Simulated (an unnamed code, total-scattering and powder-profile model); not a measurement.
# Bi3Rh5: G(r) from the structure

Space group P-6m2 (no. 187), a = 4.0747 Å, c = 11.2816 Å.

```
site  atom    x    y       z
  2g    Bi    0    0  0.2706
  1e    Bi  2/3  1/3       0
  1f    Rh  2/3  1/3     1/2
  2h    Rh  1/3  2/3  0.3885
  2h    Rh  1/3  2/3  0.8722
```

The structure is made up (other elements in a known structure type) and was relaxed with DFT (PBE) in that symmetry; it need not be stable.

Simulated PDF in the usual small-box form: Gaussian pair peaks weighted by bi bj/⟨b⟩² (atomic numbers for X-rays), the baseline −4πρ₀r, resolution damping and a Fourier cut at Qmax. Settings: neutron weights, Uiso Bi 0.0075, Rh 0.0089 Å², Qmax 40 Å⁻¹, Qdamp 0.01 Å⁻¹, Qbroad 0.01 Å⁻¹, δ₂ 2.5 Å², r up to 15.0 Å.

Predict G(r) up to 15 Å.

| maximum (Å) | G (Å⁻²) | heaviest pairs near it |
| --- | --- | --- |
| 2.75 | 5.2 | Bi–Rh 2.703 to 2.851 Å, 6 per Bi on average; Rh–Rh 2.668 Å, 2.4 per Rh on average |
| 3.50 | -0.6 | Bi–Rh 3.498 Å, 2 per Bi on average |
| 4.05 | 3.0 | Bi–Bi 4.075 Å, 6 per Bi on average; Rh–Rh 4.075 Å, 6 per Rh on average |

Weights bi bj/⟨b⟩² an atom pair: Bi–Bi 1.54, Bi–Rh 1.06, Rh–Rh 0.73.

Further pairs under 3.3 Å, not among the heaviest above: Rh–Rh 2.516 Å, 0.4 per Rh; Rh–Rh 2.883 Å, 0.4 per Rh; Rh–Rh 2.941 Å, 0.8 per Rh.

Maxima of clear prominence from the shortest distance on, r in Å (G in Å⁻²): 2.75 (5.2), 3.50 (-0.6), 4.05 (3.0), 4.95 (4.7), 6.41 (3.9), 6.99 (3.0), 7.59 (0.7), 8.62 (2.4), 9.47 (2.2), 10.32 (1.2), 10.83 (2.3), 12.04 (2.7), 13.24 (3.0), 14.30 (0.3).

```text
 0.90  -0.56   1.00  -0.62   1.10  -0.68   1.20  -0.74
 1.30  -0.81   1.40  -0.87   1.50  -0.93   1.60  -0.99
 1.70  -1.05   1.80  -1.11   1.90  -1.18   2.00  -1.24
 2.10  -1.30   2.20  -1.36   2.30  -1.39   2.40  -1.23
 2.50  -0.37   2.60   2.07   2.70   4.84   2.80   4.71
 2.90   2.13   3.00  -0.35   3.10  -1.57   3.20  -1.88
 3.30  -1.69   3.40  -1.00   3.50  -0.57   3.60  -1.00
 3.70  -1.10   3.80  -0.06   3.90   1.25   4.00   2.66
 4.10   2.71   4.20   0.38   4.30  -1.58   4.40  -1.82
 4.50  -1.50   4.60  -1.36   4.70  -0.45   4.80   1.95
 4.90   4.35   5.00   4.34   5.10   1.81   5.20  -0.75
 5.30  -1.75   5.40  -1.79   5.50  -1.57   5.60  -1.47
 5.70  -2.03   5.80  -2.81   5.90  -3.03   6.00  -2.69
 6.10  -2.05   6.20  -0.59   6.30   2.13   6.40   3.84
 6.50   2.65   6.60   0.59   6.70  -0.11   6.80   0.70
 6.90   2.26   7.00   3.03   7.10   2.17   7.20   0.99
 7.30   0.52   7.40   0.29   7.50   0.41   7.60   0.66
 7.70  -0.23   7.80  -2.14   7.90  -3.51   8.00  -3.40
 8.10  -2.32   8.20  -1.80   8.30  -2.05   8.40  -1.46
 8.50   0.67   8.60   2.30   8.70   1.67   8.80   0.32
 8.90   0.02   9.00   0.26   9.10   0.21   9.20   0.59
 9.30   1.46   9.40   2.03   9.50   2.15   9.60   1.49
 9.70   0.18   9.80  -0.77   9.90  -1.31  10.00  -1.93
10.10  -1.85  10.20  -0.35  10.30   1.13  10.40   0.47
10.50  -1.29  10.60  -1.11  10.70   0.95  10.80   2.28
10.90   2.05  11.00   1.45  11.10   0.99  11.20  -0.10
11.30  -2.20  11.40  -3.97  11.50  -4.07  11.60  -2.79
11.70  -1.14  11.80   0.37
```
(pairs of r in Å and G in Å⁻²)

Partial contributions at the maxima (each with its share of the baseline):

```
r (Å)  Bi-Bi  Bi-Rh  Rh-Rh
 2.75   -0.4    4.7    0.9
 3.50   -0.5    0.5   -0.6
 4.05    2.8   -1.2    1.4
 4.95   -0.6    3.1    2.2
 6.40   -0.5    4.1    0.3
 7.00    2.4   -0.3    0.9
 7.60   -0.9    0.4    1.2
 8.60    0.1    1.2    1.0
 9.45    0.2    1.2    0.8
10.30    0.5    1.1   -0.5
10.85    1.0    0.5    0.8
12.05    2.0   -0.6    1.2
```

Measured cost: 22 s on 4 threads of AMD EPYC 7B13 (Zen 3), shared host (unnamed code, cell relaxation, PBE, Bi3Rh5, 8 atoms, k-mesh 7×7×3, cutoff 420 eV).

[Logs are printed without paths, hosts, clocks, repeated set-up lines and the standing remarks that a program may print on its own settings, such as how far it seeks lower states.]

[A formula made up here can match a known compound.]
